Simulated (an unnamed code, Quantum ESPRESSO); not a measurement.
# CdPt in the L10 ordering: electron–phonon coupling with Quantum ESPRESSO, part 2 of 5

Each step names its level of theory.

So far. Step 2 (Relaxing tightly for phonons): The largest force is now zero by symmetry and the largest stress component 8.4e-5 GPa. Step 3 (Ground state with pw.x): With these potentials, mesh and smearing the cell is at 0.12 GPa. The relaxed cell has a = 2.945, c = 3.833 Å (conventional setting).

The structure was built from a prototype and need not be the compound's stable phase.

## 4. Phonons and couplings with ph.x: Methfessel–Paxton smearing of 0.2 eV

Level of this step: DFT PBEsol, scalar-relativistic, plane waves, GBRV ultrasoft pseudopotentials (Quantum ESPRESSO).

ph.x gives each mode's frequency and linewidth; λ of a mode follows from Gaussian double-delta sums over the k mesh, here at four widths.

Contents of ph.in:

```
phonons and couplings
&inputph
   prefix = 'x'
   outdir = './tmp'
   tr2_ph = 1.0d-15
   fildyn = 'x.dyn'
   fildvscf = 'dvscf'
   ldisp = .true.
   nq1 = 2
   nq2 = 2
   nq3 = 2
   electron_phonon = 'simple'
   el_ph_ngauss = 0
   el_ph_sigma = 0.00734986
   el_ph_nsigma = 4
   alpha_mix(1) = 0.5
   amass(1) = 112.414
   amass(2) = 195.084
/
```

Run with:

```console
> OMP_NUM_THREADS=1 mpirun -n 4 ph.x -nk 4 -in ph.in > ph.x.log
```

The program printed:

```text
[banner, memory and clock lines left out]
Program PHONON v.7.5

     ./tmp/x.save/

     IMPORTANT: XC functional enforced from input :
     Exchange-correlation= PBESOL
                           (   1   4  10   8   0   0   0)
     Any further DFT definition will be discarded
     Please, verify this is what you really want

     G-vector sticks info

     negative rho (up, down):  1.965E-01 0.000E+00
     Reading collected, re-writing distributed wavefunctions in ./tmp/

     Dynamical matrices for ( 2, 2, 2)  uniform grid of q-points
     (   6 q-points):
       N         xq(1)         xq(2)         xq(3)
       1   0.000000000   0.000000000   0.000000000
       2   0.000000000   0.000000000  -0.384153216
       3   0.000000000  -0.500000000   0.000000000
       4   0.000000000  -0.500000000  -0.384153216
       5  -0.500000000  -0.500000000   0.000000000
       6  -0.500000000  -0.500000000  -0.384153216

     Number and degeneracy of irreps per q-point
       N         xq(1)         xq(2)         xq(3)   N irreps
       1   0.000000000   0.000000000   0.000000000       4
        1   1   2   2
       2   0.000000000   0.000000000  -0.384153216       4
        1   2   1   2
       3   0.000000000  -0.500000000   0.000000000       6
     No degeneracy
       4   0.000000000  -0.500000000  -0.384153216       6
     No degeneracy
       5  -0.500000000  -0.500000000   0.000000000       4
        1   1   2   2
       6  -0.500000000  -0.500000000  -0.384153216       4
        1   2   1   2

     Saving dvscf to file. Distribute only q points, not irreducible representations.

     Calculation of q =    0.0000000   0.0000000   0.0000000

     phonons and couplings

     bravais-lattice index     =            6
     lattice parameter (alat)  =       5.5652  a.u.
     unit-cell volume          =     224.3349 (a.u.)^3
     number of atoms/cell      =            2
     number of atomic types    =            2
     kinetic-energy cut-off    =      45.0000  Ry
     charge density cut-off    =     360.0000  Ry
     convergence threshold     =      1.0E-15
     beta                      =       0.5000
     number of iterations used =            4
     Exchange-correlation= PBESOL
                           (   1   4  10   8   0   0   0)

     celldm(1)=    5.56515  celldm(2)=    0.00000  celldm(3)=    1.30156
     celldm(4)=    0.00000  celldm(5)=    0.00000  celldm(6)=    0.00000

     crystal axes: (cart. coord. in units of alat)
               a(1) = (  1.0000  0.0000  0.0000 )
               a(2) = (  0.0000  1.0000  0.0000 )
               a(3) = (  0.0000  0.0000  1.3016 )

     reciprocal axes: (cart. coord. in units 2 pi/alat)
               b(1) = (  1.0000  0.0000  0.0000 )
               b(2) = (  0.0000  1.0000  0.0000 )
               b(3) = (  0.0000  0.0000  0.7683 )

     Atoms inside the unit cell:

     Cartesian axes

     site n.  atom      mass           positions (alat units)
        1  Cd    112.4140   tau(    1) = (    0.00000    0.00000    0.00000  )
        2  Pt    195.0840   tau(    2) = (    0.50000    0.50000    0.65078  )

     Computing dynamical matrix for
                    q = (   0.0000000   0.0000000   0.0000000 )

     17 Sym.Ops. (with q -> -q+G )

     G cutoff =  282.4210  (  25967 G-vectors)     FFT grid: ( 36, 36, 45)
     G cutoff =  141.2105  (   9155 G-vectors)  smooth grid: ( 24, 24, 32)

     number of k points=    60  Methfessel-Paxton smearing, width (Ry)=  0.0147

     PseudoPot. # 1 for Cd read from file:
     ./pseudo/Cd.upf
     Pseudo is Ultrasoft + core correction, Zval = 12.0
     Using radial grid of  889 points,  6 beta functions with:
                l(1) =   0
                l(2) =   0
                l(3) =   1
                l(4) =   1
                l(5) =   2
                l(6) =   2
     Q(r) pseudized with  6 coefficients,  rinner =    1.000   1.000   1.000
                                                       1.000   1.000

     PseudoPot. # 2 for Pt read from file:
     ./pseudo/Pt.upf
     Pseudo is Ultrasoft + core correction, Zval = 16.0
     Using radial grid of  985 points,  6 beta functions with:
                l(1) =   0
                l(2) =   0
                l(3) =   1
                l(4) =   1
                l(5) =   2
                l(6) =   2
     Q(r) pseudized with  8 coefficients,  rinner =    1.300   1.300   1.300
                                                       1.300   1.300

     Mode symmetry, D_4h(4/mmm) point group:

     Atomic displacements:
     There are    4 irreducible representations

     Representation     1      1 modes -  To be done

     Representation     2      1 modes -  To be done

     Representation     3      2 modes -  To be done

     Representation     4      2 modes -  To be done

     Alpha used in Ewald sum =   2.8000

     negative rho (up, down):  1.965E-01 0.000E+00

     Representation #   1 mode #   1

     Self-consistent Calculation

     Pert. #  1: Fermi energy shift (Ry) =     0.0000E+00     0.0000E+00

      thresh= 1.000E-02 alpha_mix =  0.500 |ddv_scf|^2 =  6.443E-05

     Pert. #  1: Fermi energy shift (Ry) =     0.0000E+00     0.0000E+00

      thresh= 8.027E-04 alpha_mix =  0.500 |ddv_scf|^2 =  8.117E-06

     Pert. #  1: Fermi energy shift (Ry) =     0.0000E+00     0.0000E+00

      thresh= 2.849E-04 alpha_mix =  0.500 |ddv_scf|^2 =  2.582E-08

     Pert. #  1: Fermi energy shift (Ry) =     0.0000E+00     0.0000E+00

      thresh= 1.607E-05 alpha_mix =  0.500 |ddv_scf|^2 =  1.163E-09

     Pert. #  1: Fermi energy shift (Ry) =     0.0000E+00     0.0000E+00

      thresh= 3.411E-06 alpha_mix =  0.500 |ddv_scf|^2 =  9.379E-12

     Pert. #  1: Fermi energy shift (Ry) =     0.0000E+00     0.0000E+00

      thresh= 3.063E-07 alpha_mix =  0.500 |ddv_scf|^2 =  9.220E-13

     Pert. #  1: Fermi energy shift (Ry) =     0.0000E+00     0.0000E+00

      thresh= 9.602E-08 alpha_mix =  0.500 |ddv_scf|^2 =  8.856E-15

     Pert. #  1: Fermi energy shift (Ry) =     0.0000E+00     0.0000E+00

      thresh= 9.410E-09 alpha_mix =  0.500 |ddv_scf|^2 =  1.682E-15

     Pert. #  1: Fermi energy shift (Ry) =     0.0000E+00     0.0000E+00

      thresh= 4.101E-09 alpha_mix =  0.500 |ddv_scf|^2 =  1.343E-17

     End of self-consistent calculation

     Convergence has been achieved

     Representation #   2 mode #   2

     Self-consistent Calculation

     Pert. #  1: Fermi energy shift (Ry) =     0.0000E+00     0.0000E+00

      thresh= 1.000E-02 alpha_mix =  0.500 |ddv_scf|^2 =  1.322E-04

     Pert. #  1: Fermi energy shift (Ry) =     0.0000E+00     0.0000E+00

      thresh= 1.150E-03 alpha_mix =  0.500 |ddv_scf|^2 =  1.867E-05

[...]
PseudoPot. # 2 for Pt read from file:
     ./pseudo/Pt.upf
     Pseudo is Ultrasoft + core correction, Zval = 16.0
     Using radial grid of  985 points,  6 beta functions with:
[...]
Q(r) pseudized with  8 coefficients,  rinner =    1.300   1.300   1.300
                                                       1.300   1.300

     atomic species   valence    mass     pseudopotential
     Cd               12.00   112.41400     Cd( 1.00)
     Pt               16.00   195.08400     Pt( 1.00)

     16 Sym. Ops., with inversion, found

   Cartesian axes

     site n.     atom                  positions (alat units)
         1        Cd     tau(   1) = (   0.0000000   0.0000000   0.0000000  )
         2        Pt     tau(   2) = (   0.5000000   0.5000000   0.6507820  )

     number of k points=   120  Methfessel-Paxton smearing, width (Ry)=  0.0147

     Number of k-points >= 100: set verbosity='high' to print them.

     Dense  grid:    25967 G-vectors     FFT dimensions: (  36,  36,  45)

     Smooth grid:     9155 G-vectors     FFT dimensions: (  24,  24,  32)

     The potential is recalculated from file :
     ./tmp/_ph0/x.q_6/x.save/charge-density

     negative rho (up, down):  1.965E-01 0.000E+00
     Starting wfcs are   21 atomic +    3 random wfcs

     Band Structure Calculation
     Davidson diagonalization with overlap

     ethr =  3.57E-11,  avg # of iterations = 25.1

     End of band structure calculation

     Number of k-points >= 100: set verbosity='high' to print the bands.

     the Fermi energy is    17.4827 ev

     Writing config to output data dir ./tmp/_ph0/x.q_6/x.save/ :
     XML data file

     phonons and couplings

     bravais-lattice index     =            6
     lattice parameter (alat)  =       5.5652  a.u.
     unit-cell volume          =     224.3349 (a.u.)^3
     number of atoms/cell      =            2
     number of atomic types    =            2
     kinetic-energy cut-off    =      45.0000  Ry
     charge density cut-off    =     360.0000  Ry
     convergence threshold     =      1.0E-15
     beta                      =       0.5000
     number of iterations used =            4
     Exchange-correlation= PBESOL
                           (   1   4  10   8   0   0   0)

     celldm(1)=    5.56515  celldm(2)=    0.00000  celldm(3)=    1.30156
     celldm(4)=    0.00000  celldm(5)=    0.00000  celldm(6)=    0.00000

     crystal axes: (cart. coord. in units of alat)
               a(1) = (  1.0000  0.0000  0.0000 )
               a(2) = (  0.0000  1.0000  0.0000 )
               a(3) = (  0.0000  0.0000  1.3016 )

     reciprocal axes: (cart. coord. in units 2 pi/alat)
               b(1) = (  1.0000  0.0000  0.0000 )
               b(2) = (  0.0000  1.0000  0.0000 )
               b(3) = (  0.0000  0.0000  0.7683 )

     Atoms inside the unit cell:

     Cartesian axes

     site n.  atom      mass           positions (alat units)
        1  Cd    112.4140   tau(    1) = (    0.00000    0.00000    0.00000  )
        2  Pt    195.0840   tau(    2) = (    0.50000    0.50000    0.65078  )

     Computing dynamical matrix for
                    q = (  -0.5000000  -0.5000000  -0.3841532 )

     17 Sym.Ops. (with q -> -q+G )

     G cutoff =  282.4210  (  25967 G-vectors)     FFT grid: ( 36, 36, 45)
     G cutoff =  141.2105  (   9155 G-vectors)  smooth grid: ( 24, 24, 32)

     number of k points=   120  Methfessel-Paxton smearing, width (Ry)=  0.0147

     PseudoPot. # 1 for Cd read from file:
     ./pseudo/Cd.upf
     Pseudo is Ultrasoft + core correction, Zval = 12.0
     Using radial grid of  889 points,  6 beta functions with:
[...]
l(5) =   2
                l(6) =   2
     Q(r) pseudized with  6 coefficients,  rinner =    1.000   1.000   1.000
                                                       1.000   1.000

     PseudoPot. # 2 for Pt read from file:
     ./pseudo/Pt.upf
     Pseudo is Ultrasoft + core correction, Zval = 16.0
     Using radial grid of  985 points,  6 beta functions with:
                l(1) =   0
                l(2) =   0
                l(3) =   1
                l(4) =   1
                l(5) =   2
                l(6) =   2
     Q(r) pseudized with  8 coefficients,  rinner =    1.300   1.300   1.300
                                                       1.300   1.300

     Mode symmetry, D_4h(4/mmm) point group:

     Atomic displacements:
     There are    4 irreducible representations

     Representation     1      1 modes -  To be done

     Representation     2      2 modes -  To be done

     Representation     3      1 modes -  To be done

     Representation     4      2 modes -  To be done

     Alpha used in Ewald sum =   2.8000

     negative rho (up, down):  1.965E-01 0.000E+00

     Representation #   1 mode #   1

     Self-consistent Calculation

[...]
End of self-consistent calculation

     Convergence has been achieved

     Representation #   2 modes #   2   3

     Self-consistent Calculation

[...]
End of self-consistent calculation

     Convergence has been achieved

     Representation #   3 mode #   4

     Self-consistent Calculation

[...]
thresh= 5.000E-09 alpha_mix =  0.500 |ddv_scf|^2 =  8.667E-17

     End of self-consistent calculation

     Convergence has been achieved

     Representation #   4 modes #   5   6

     Self-consistent Calculation

      thresh= 1.000E-02 alpha_mix =  0.500 |ddv_scf|^2 =  1.518E-05

      thresh= 3.896E-04 alpha_mix =  0.500 |ddv_scf|^2 =  4.314E-07

      thresh= 6.568E-05 alpha_mix =  0.500 |ddv_scf|^2 =  2.487E-09

      thresh= 4.987E-06 alpha_mix =  0.500 |ddv_scf|^2 =  5.841E-11

      thresh= 7.643E-07 alpha_mix =  0.500 |ddv_scf|^2 =  7.529E-13

      thresh= 8.677E-08 alpha_mix =  0.500 |ddv_scf|^2 =  8.789E-14

      thresh= 2.965E-08 alpha_mix =  0.500 |ddv_scf|^2 =  7.513E-16

     End of self-consistent calculation

     Convergence has been achieved

     Number of q in the star =    1
     List of q in the star:
          1  -0.500000000  -0.500000000  -0.384153216

     Diagonalizing the dynamical matrix

     q = (   -0.500000000  -0.500000000  -0.384153216 )

 **************************************************************************
     freq (    1) =       3.166428 [THz] =     105.620670 [cm-1]
     freq (    2) =       3.546716 [THz] =     118.305695 [cm-1]
     freq (    3) =       3.546716 [THz] =     118.305695 [cm-1]
     freq (    4) =       4.164011 [THz] =     138.896451 [cm-1]
     freq (    5) =       4.969945 [THz] =     165.779519 [cm-1]
     freq (    6) =       4.969945 [THz] =     165.779519 [cm-1]
 **************************************************************************

     Mode symmetry, D_4h(4/mmm) point group:

     freq (   1-   1) =        105.6  [cm-1]   --> B_2g X_3  M_3
     freq (   2-   3) =        118.3  [cm-1]   --> E_g  X_5  M_5
     freq (   4-   4) =        138.9  [cm-1]   --> A_2u X_4' M_4'
     freq (   5-   6) =        165.8  [cm-1]   --> E_u  X_5' M_5'

     Gaussian Broadening:   0.007 Ry, ngauss=   0
     DOS =  3.915568 states/spin/Ry/Unit Cell at Ef= 17.488616 eV
     double delta at Ef = 56.556999
[...]
Gaussian Broadening:   0.015 Ry, ngauss=   0
     DOS =  3.541812 states/spin/Ry/Unit Cell at Ef= 17.483044 eV
     double delta at Ef = 57.654625
[...]
Gaussian Broadening:   0.022 Ry, ngauss=   0
     DOS =  3.418904 states/spin/Ry/Unit Cell at Ef= 17.486184 eV
     double delta at Ef = 42.357076
[...]
lambda(    5)=  0.0465   gamma=    3.75 GHz
     lambda(    6)=  0.0465   gamma=    3.75 GHz

     Gaussian Broadening:   0.029 Ry, ngauss=   0
     DOS =  3.409286 states/spin/Ry/Unit Cell at Ef= 17.489545 eV
     double delta at Ef = 29.339565
     lambda(    1)=  0.0013   gamma=    0.04 GHz
     lambda(    2)=  0.0184   gamma=    0.75 GHz
     lambda(    3)=  0.0184   gamma=    0.75 GHz
     lambda(    4)=  0.0114   gamma=    0.64 GHz
     lambda(    5)=  0.0337   gamma=    2.71 GHz
     lambda(    6)=  0.0337   gamma=    2.71 GHz
```

This step gave:

```yaml
highest_frequency_solved_or_plainly_interpolated: 193.5 cm⁻¹
omega_log_against_width: 14.46, 12.51, 11.22, 10.23 meV, at widths 0.1 to 0.4 eV
```

As ph.x prints them, no sum rule imposed; at the zone centre the sum is no linewidth. Double-delta sums:

```tsv
q1	q2	q3	star	mode	omega (meV)	lambda_q, sigma 0.1 eV	lambda_q, sigma 0.2 eV	lambda_q, sigma 0.3 eV	lambda_q, sigma 0.4 eV	half width at sigma 0.2 (meV)
0	0	0	1	1	0.3104	0	0	0	0	0
0	0	0	1	2	0.345	0	0	0	0	0
0	0	0	1	3	0.345	0	0	0	0	0
0	0	0	1	4	16.07	0.001	5.00e-4	3.00e-4	2.00e-4	8.27e-5
0	0	0	1	5	16.07	0.001	5.00e-4	3.00e-4	2.00e-4	8.27e-5
0	0	0	1	6	22.32	0	0	0	3.00e-4	0
0	0	-0.5	1	1	9.186	4.00e-4	2.00e-4	5.00e-4	0.0025	0
0	0	-0.5	1	2	9.186	4.00e-4	2.00e-4	5.00e-4	0.0025	0
0	0	-0.5	1	3	13.05	0	0	0	1.00e-4	0
0	0	-0.5	1	4	13.05	0	0	0	1.00e-4	0
0	0	-0.5	1	5	14.26	0	0	0	2.00e-4	0
0	0	-0.5	1	6	20.75	0.1321	0.1062	0.0626	0.0392	0.03743
0	-0.5	0	2	1	10.46	0	0	1.00e-4	9.00e-4	0
0	-0.5	0	2	2	12.21	0	0	3.00e-4	0.0015	0
0	-0.5	0	2	3	12.44	0.0028	0.0272	0.0265	0.0215	0.003433
0	-0.5	0	2	4	14.33	0.6335	0.4011	0.2467	0.1621	0.06737
0	-0.5	0	2	5	17.24	0	0	2.00e-4	6.00e-4	0
0	-0.5	0	2	6	22.23	0.3019	0.1803	0.108	0.0716	0.07287
0	-0.5	-0.5	2	1	4.926	0.0039	0.0828	0.1538	0.2024	0.001654
0	-0.5	-0.5	2	2	8.764	0.0628	0.3784	0.3299	0.2325	0.02378
0	-0.5	-0.5	2	3	11.39	0	0	0	0.0015	0
0	-0.5	-0.5	2	4	11.87	0	0.0109	0.0271	0.0279	0.001241
0	-0.5	-0.5	2	5	22.41	3.00e-4	0.0062	0.006	0.0047	0.002564
0	-0.5	-0.5	2	6	23.99	0.0015	0.0093	0.0082	0.0059	0.004384
-0.5	-0.5	0	1	1	10.96	0.4658	0.1506	0.0839	0.069	0.01481
-0.5	-0.5	0	1	2	10.96	0.4658	0.1506	0.0839	0.069	0.01481
-0.5	-0.5	0	1	3	13.98	0	0	1.00e-4	0.001	0
-0.5	-0.5	0	1	4	15.61	0	1.00e-4	0.0019	0.0065	0
-0.5	-0.5	0	1	5	22.95	0.0328	0.0106	0.0054	0.0036	0.004549
-0.5	-0.5	0	1	6	22.95	0.0328	0.0106	0.0054	0.0036	0.004549
-0.5	-0.5	-0.5	1	1	13.1	0	0	0	0.0013	0
-0.5	-0.5	-0.5	1	2	14.67	0.0014	0.0267	0.0249	0.0184	0.004715
-0.5	-0.5	-0.5	1	3	14.67	0.0014	0.0267	0.0249	0.0184	0.004715
-0.5	-0.5	-0.5	1	4	17.22	9.00e-4	0.0169	0.0157	0.0114	0.004094
-0.5	-0.5	-0.5	1	5	20.55	0.0026	0.05	0.0465	0.0337	0.01729
-0.5	-0.5	-0.5	1	6	20.55	0.0026	0.05	0.0465	0.0337	0.01729
```

Mean over the q mesh without its centre; few wavevectors enter, so none of the widths can be taken as converged. Coupling constant λ, lambda against Gaussian width:

```tsv
Gaussian width (eV)	coupling constant λ, lambda
0.100	0.450
0.200	0.399
0.300	0.317
0.400	0.254
```

λ runs from 0.450 at 0.1 eV to 0.254 at 0.4 eV.

[end of part 2 of 5]

[Logs are printed without paths, hosts, clocks, repeated set-up lines and the standing remarks that a program may print on its own settings, such as how far it seeks lower states.]

[Hosts, paths, dates, database ids (printed as entryN), source tags and the programs' standing remarks are cut or masked in the printed files.]
